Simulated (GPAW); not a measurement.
**A Ag chain with two C atoms in line: relaxation, then transmission at several levels**

Aim: the conductance of a Ag chain with two C atoms in line after relaxation, and whether geometry, basis or functional moves it most.

Program: GPAW 26.7.0. Level of theory: GPAW LCAO, PAW setups; relaxation of the junction within the symmetry of its start, lead ends held, in the first sound run; inputs show where later runs differ. Results are calculated unless marked as measured.

### 1. The structure

The cell holds 16 atoms: 14 Ag and 2 C. Its edges and angles: a = 9.000 Å, b = 9.000 Å, c = 39.688 Å, α = 90.0°, β = 90.0°, γ = 90.0°. Regions: left lead, 7 atoms (7 Ag); channel, 2 atoms (2 C); right lead, 7 atoms (7 Ag). Vacuum lies along a and b. The structure is stacked along c, and the current runs across the ab planes.

### 2. Relaxation

Transmission follows bond lengths closely, so the atoms between the held lead ends are relaxed first, within whatever symmetry the start has.

File run.py:

```python
import json
from ase import Atoms
from ase.constraints import FixAtoms
from ase.optimize import BFGS
from gpaw import GPAW, FermiDirac

device = Atoms(
    ['Ag', 'Ag', 'Ag', 'Ag', 'Ag', 'Ag', 'Ag', 'C', 'C', 'Ag', 'Ag', 'Ag', 'Ag', 'Ag', 'Ag', 'Ag'],
    positions=[
        [4.50000, 4.50000, 1.33000],
        [4.50000, 4.50000, 3.99000],
        [4.50000, 4.50000, 6.65000],
        [4.50000, 4.50000, 9.31000],
        [4.50000, 4.50000, 11.97000],
        [4.50000, 4.50000, 14.63000],
        [4.50000, 4.50000, 17.29000],
        [4.50000, 4.50000, 19.20420],
        [4.50000, 4.50000, 20.48420],
        [4.50000, 4.50000, 22.39840],
        [4.50000, 4.50000, 25.05840],
        [4.50000, 4.50000, 27.71840],
        [4.50000, 4.50000, 30.37840],
        [4.50000, 4.50000, 33.03840],
        [4.50000, 4.50000, 35.69840],
        [4.50000, 4.50000, 38.35840]],
    cell=[[9.0, 0.0, 0.0], [0.0, 9.0, 0.0], [0.0, 0.0, 39.6884]],
    pbc=True)

device.set_constraint(FixAtoms([0, 1, 2, 3, 4, 5, 10, 11, 12, 13, 14, 15]))
device.calc = GPAW(mode='lcao', basis='dzp', xc='PBE', h=0.18,
                   kpts={'size': (1, 1, 2), 'gamma': True},
                   symmetry={'tolerance': 1e-3, 'extra_ids': [1, 1, 1, 1, 1, 1, 0, 0, 0, 0, 1, 1, 1, 1, 1, 1]},
                   occupations=FermiDirac(0.1), maxiter=250,
                   mixer=dict(beta=0.1, nmaxold=8, weight=100.0),
                   convergence=dict(density=0.0001), txt='relax.txt')
path = []
opt = BFGS(device, maxstep=0.15)
opt.attach(lambda: path.append((device.get_potential_energy(), device.positions.tolist(), device.get_forces().tolist())))
relaxed = bool(opt.run(fmax=0.05, steps=50))
json.dump(dict(relaxed=relaxed, path=path, positions=device.positions.tolist(), moments=device.get_magnetic_moments().tolist(),
               forces=device.get_forces(apply_constraint=False).tolist()), open('result.json', 'w'))
```

On the command line:

```console
> OMP_NUM_THREADS=1 OPENBLAS_NUM_THREADS=1 python run.py
```

What it wrote:

```text
Step          Energy          fmax
BFGS:    0      -25.828668        2.043547
BFGS:    1      -25.819106        3.582605
BFGS:    2      -25.892728        0.595075
BFGS:    3      -25.905966        0.397640
BFGS:    4      -25.914730        0.105975
BFGS:    5      -25.914849        0.031456
```

Run time: 7.4 min. Hardware: 1 thread of Arm Neoverse V1, shared host; peak memory 1.9 GiB.

Relaxation path:

```
step  energy less that of the first step (eV)  largest force (eV/Å)
   1                                   0.0000                2.0435
   2                                   0.0041                3.5826
   3                                  -0.0652                0.5951
   4                                  -0.0770                0.3976
   5                                  -0.0847                0.1060
   6                                  -0.0847                0.0315
```

The atoms that moved most (Å):

```
atom     dx     dy      dz  length
 Ag7  0.000  0.000  -0.059   0.059
Ag10  0.000  0.000   0.059   0.059
  C9  0.000  0.000  -0.006   0.006
  C8  0.000  0.000   0.006   0.006
```

Final coordinates:

```cif
data_structure
_symmetry_space_group_name_H-M 'P 1'
_symmetry_Int_Tables_number 1
_cell_length_a 9.0000
_cell_length_b 9.0000
_cell_length_c 39.6884
_cell_angle_alpha 90.000
_cell_angle_beta 90.000
_cell_angle_gamma 90.000
_cell_volume 3214.76
loop_
_atom_site_label
_atom_site_type_symbol
_atom_site_fract_x
_atom_site_fract_y
_atom_site_fract_z
_atom_site_occupancy
Ag1 Ag 0.50000 0.50000 0.03351 1
Ag2 Ag 0.50000 0.50000 0.10053 1
Ag3 Ag 0.50000 0.50000 0.16756 1
Ag4 Ag 0.50000 0.50000 0.23458 1
Ag5 Ag 0.50000 0.50000 0.30160 1
Ag6 Ag 0.50000 0.50000 0.36862 1
Ag7 Ag 0.50000 0.50000 0.43416 1
C8 C 0.50000 0.50000 0.48403 1
C9 C 0.50000 0.50000 0.51597 1
Ag10 Ag 0.50000 0.50000 0.56584 1
Ag11 Ag 0.50000 0.50000 0.63138 1
Ag12 Ag 0.50000 0.50000 0.69840 1
Ag13 Ag 0.50000 0.50000 0.76542 1
Ag14 Ag 0.50000 0.50000 0.83244 1
Ag15 Ag 0.50000 0.50000 0.89947 1
Ag16 Ag 0.50000 0.50000 0.96649 1
```

The relaxation lowered the energy of the cell by 0.0847 eV (energies extrapolated to zero smearing; the optimiser's log prints free energies). The largest force left on a free atom is 0.031 eV/Å.

### 3. Double-zeta polarised basis

The script solves lead and junction separately, takes H and S in the orbital basis, and joins semi-infinite leads through their self-energies; the dzp basis is the working standard.

This step: GPAW LCAO, PAW setups; Landauer transmission from Green's functions with principal layers (ASE), zero bias (GPAW 26.7.0).

File run.py:

```python
import json
import numpy as np
from ase import Atoms
from ase.transport.calculators import TransportCalculator
from gpaw import GPAW, FermiDirac
from gpaw.lcao.tools import get_lcao_hamiltonian
from scipy.linalg import eigh

# The junction with lead layers at both ends, along the third cell vector
device = Atoms(
    ['Ag', 'Ag', 'Ag', 'Ag', 'Ag', 'Ag', 'Ag', 'C', 'C', 'Ag', 'Ag', 'Ag', 'Ag', 'Ag', 'Ag', 'Ag'],
    positions=[
        [4.50000, 4.50000, 1.33000],
        [4.50000, 4.50000, 3.99000],
        [4.50000, 4.50000, 6.65000],
        [4.50000, 4.50000, 9.31000],
        [4.50000, 4.50000, 11.97000],
        [4.50000, 4.50000, 14.63000],
        [4.50000, 4.50000, 17.23095],
        [4.50000, 4.50000, 19.21052],
        [4.50000, 4.50000, 20.47788],
        [4.50000, 4.50000, 22.45745],
        [4.50000, 4.50000, 25.05840],
        [4.50000, 4.50000, 27.71840],
        [4.50000, 4.50000, 30.37840],
        [4.50000, 4.50000, 33.03840],
        [4.50000, 4.50000, 35.69840],
        [4.50000, 4.50000, 38.35840]],
    cell=[[9.0, 0.0, 0.0], [0.0, 9.0, 0.0], [0.0, 0.0, 39.6884]],
    pbc=True)

# One principal layer of the lead: the first 4 atoms of the device
lead = Atoms(
    ['Ag', 'Ag', 'Ag', 'Ag'],
    positions=[
        [4.50000, 4.50000, 1.33000],
        [4.50000, 4.50000, 3.99000],
        [4.50000, 4.50000, 6.65000],
        [4.50000, 4.50000, 9.31000]],
    cell=[[9.0, 0.0, 0.0], [0.0, 9.0, 0.0], [0.0, 0.0, 10.64]],
    pbc=True)

settings = dict(mode='lcao', basis='dzp', xc='PBE', h=0.2,
                occupations=FermiDirac(0.1), maxiter=250,
                mixer=dict(beta=0.1, nmaxold=8, weight=100.0),
                convergence=dict(density=0.0001))
energies = np.arange(-2, 2 + 1e-9, 0.025)
eta = 0.0001
n1, n2 = 1, 1
# k and -k transmit alike, so half of the mesh across the current serves
mesh = [(i, j) for i in range(n1) for j in range(n2) if (i, j) <= (-i % n1, -j % n2)]
weights = np.array([1 if (i, j) == (-i % n1, -j % n2) else 2 for i, j in mesh]) / (n1 * n2)

# [... helper functions left out ...]
fermi_lead = ground_state(lead, (1, 1, 11), 'lead.txt')
fermi_device = ground_state(device, (1, 1, 2), 'device.txt')
# [... loop over the mesh left out, but for ...]
        # Shift the lead onto the potential of the device's first layer
        shift = ((H[:, 0, 0] - H0[:, 0, 0]) / S0[0, 0]).real.mean()
# [...]
kT = 8.617333e-5 * 300
bias = [0.1, 0.2, 0.5, 1.0, 1.5, 2.0]
# [... integrals and printing left out ...]
```

What it wrote:

```text
basis functions: device 404, principal layer 108
Fermi level: lead -3.7843 eV, device -4.0364 eV; lead shifted by 0.0002 eV
largest coupling past the next layer 3.56e-05 eV, largest misfit of the first layer 0.088 eV
  E-E_F (eV)   T (one spin)  channels
    -2.000    3.6756e-01    3.0000
    -1.975    3.2909e-01    3.0000
    -1.950    2.9127e-01    3.0000
    -1.925    2.5475e-01    3.0000
    -1.900    2.2012e-01    3.0000
    -1.875    1.8771e-01    3.0000
    -1.850    1.5734e-01    3.0000
    -1.825    1.2788e-01    3.0000
    -1.800    9.6089e-02    3.0000
    -1.775    5.6426e-02    1.0000
    -1.750    5.0839e-02    1.0000
    -1.725    4.4993e-02    1.0000
    -1.700    3.8777e-02    1.0000
    -1.675    3.1953e-02    1.0000
    -1.650    2.4038e-02    1.0000
    -1.625    1.4038e-02    1.0000
[...]
1.825    3.7796e-02    1.0000
     1.850    3.7545e-02    1.0000
     1.875    3.7300e-02    1.0000
     1.900    3.7060e-02    1.0000
     1.925    3.6824e-02    1.0000
     1.950    3.6592e-02    1.0000
     1.975    3.6364e-02    1.0000
     2.000    3.6139e-02    1.0000
conductance at 300 K: 0.20431 G0 a cell; thermopower 16.35 uV/K
current from the zero-bias T(E) at 0.1 V: 1.586 uA
current from the zero-bias T(E) at 0.2 V: 3.1905 uA
current from the zero-bias T(E) at 0.5 V: 8.3719 uA
current from the zero-bias T(E) at 1.0 V: 22.19 uA
current from the zero-bias T(E) at 1.5 V: 34.256 uA
current from the zero-bias T(E) at 2.0 V: 36.622 uA
```

The job ended after 2.2 min (1 thread; peak memory 1.4 GiB).

This step gave:

* conductance: 0.2043 G₀
* thermopower: 16.35 μV/K
* largest coupling past the next principal layer: 3.56e-5 eV
* largest misfit of the first principal layer: 0.08780 eV
* shift that aligns the lead: 2.22e-4 eV
* basis functions of the junction: 404
* basis functions of a principal layer: 108
* transmission at the Fermi level (one spin): 0.2033
* open channels of the lead at the Fermi level (one spin): 1

One spin. Table of transmission, zone mean by energy, zero at the Fermi level:

```
energy (eV)  transmission, zone mean
     -2.000                    0.368
     -1.800                   0.0961
     -1.600                   4.8e-6
     -1.400                   1.8e-9
     -1.200                   2.4e-9
     -1.000                  0.00727
     -0.800                    0.101
     -0.600                    0.660
     -0.525                    0.989
     -0.400                    0.652
     -0.200                    0.318
      0.000                    0.203
      0.200                    0.130
      0.400                   0.0893
      0.600                   0.0688
      0.800                   0.0581
      1.000                   0.0516
      1.200                   0.0469
      1.400                   0.0433
      1.600                   0.0404
      1.800                   0.0381
      2.000                   0.0361
```

Crossings of the lead's bands, unfolded to its shortest repeat. Table of open channels, zone mean by energy, zero at the Fermi level:

energy (eV), open channels, zone mean and a bar:
```
   -2.000       3.00 ##############################
   -1.800       3.00 ##############################
   -1.600       0.00 
   -1.400       0.00 
   -1.200       0.00 
   -1.000       1.00 ##########
   -0.800       1.00 ##########
   -0.600       1.00 ##########
   -0.400       1.00 ##########
   -0.200       1.00 ##########
    0.000       1.00 ##########
    0.200       1.00 ##########
    0.400       1.00 ##########
    0.600       1.00 ##########
    0.800       1.00 ##########
    1.000       1.00 ##########
    1.200       1.00 ##########
    1.400       1.00 ##########
    1.600       1.00 ##########
    1.800       1.00 ##########
    2.000       1.00 ##########
```

Not self-consistent under bias; the bias window is split evenly. The current through one cell, from the zero-bias transmission by bias:

```
bias (V)  current through one cell, from the zero-bias transmission (μA)
   0.100                                                            1.59
   0.200                                                            3.19
   0.500                                                            8.37
   1.000                                                            22.2
   1.500                                                            34.3
   2.000                                                            36.6
```

The transmission of the three most open eigenchannels by energy, zero at the Fermi level:

```
energy (eV)  channel 1  channel 2  channel 3
     -2.000      0.135      0.135     0.0980
     -1.900     0.0813     0.0694     0.0694
     -1.800     0.0618     0.0171     0.0171
     -1.700     0.0388     1.7e-9          0
     -1.600     4.8e-6     1.7e-9          0
     -1.500     1.7e-9          0          0
     -1.400     1.8e-9          0          0
     -1.300     1.8e-9          0          0
     -1.200     2.4e-9          0          0
     -1.100    1.6e-10    7.8e-11    2.4e-11
     -1.000    0.00727    1.4e-10    2.3e-11
     -0.900     0.0386     1.3e-9          0
     -0.800      0.101     1.5e-9          0
     -0.700      0.255     1.6e-9          0
     -0.600      0.660     1.6e-9          0
     -0.500      0.985     1.6e-9          0
     -0.400      0.652     1.7e-9          0
     -0.300      0.426     1.7e-9          0
     -0.200      0.318     1.7e-9          0
     -0.100      0.253     1.7e-9          0
      0.000      0.203     1.7e-9          0
      0.100      0.162     1.8e-9          0
      0.200      0.130     1.8e-9          0
      0.300      0.106     1.8e-9          0
      0.400     0.0893     1.8e-9          0
      0.500     0.0773     1.8e-9          0
      0.600     0.0688     1.8e-9          0
      0.700     0.0627     1.8e-9          0
      0.800     0.0581     1.8e-9          0
      0.900     0.0545     1.8e-9          0
      1.000     0.0516     1.8e-9          0
      1.100     0.0491     1.8e-9          0
      1.200     0.0469     1.8e-9          0
      1.300     0.0450     1.8e-9          0
      1.400     0.0433     1.9e-9          0
      1.500     0.0417     1.9e-9          0
      1.600     0.0404     1.9e-9          0
      1.700     0.0391     1.8e-9          0
      1.800     0.0381     1.8e-9          0
      1.900     0.0371     1.8e-9          0
      2.000     0.0361     1.8e-9          0
```

Couplings past the next layer reach 3.6e-5 eV, small enough to drop; the matrix elements of the cell's first layer differ from the bulk lead's by up to 0.088 eV. That layer keeps its own values in the calculation, and only beyond it is the lead taken as perfect. The Fermi levels of lead and junction count from different zeros of potential, one for each periodic cell; with both set to zero, the small remaining shift is what aligns them. By hand: G = 0.2043 × 77.48 μS = 15.8 μS, a resistance of 63.2 kΩ; at 0.1 V a linear junction would pass 1.58 μA, and the integral over the bias window gives 1.59 μA. Mott's formula, S = -(π²/3)(k_B²T/e) d ln T/dE, has the prefactor 7.33 μV/K·eV at 300 K; T = 0.2149 at -0.025 eV and 0.1923 at 0.025 eV give a slope of -2.23 per eV and S = 16.3 μV/K, beside 16.3 μV/K from the thermal integral, which interpolates the same grid.

(Part 1 of 3 ends here.)

[Logs are printed without paths, hosts, clocks, repeated set-up lines and the standing remarks that a program may print on its own settings, such as how far it seeks lower states.]

[Hosts, paths, dates, database ids (printed as entryN), source tags and the programs' standing remarks are cut or masked in the printed files.]
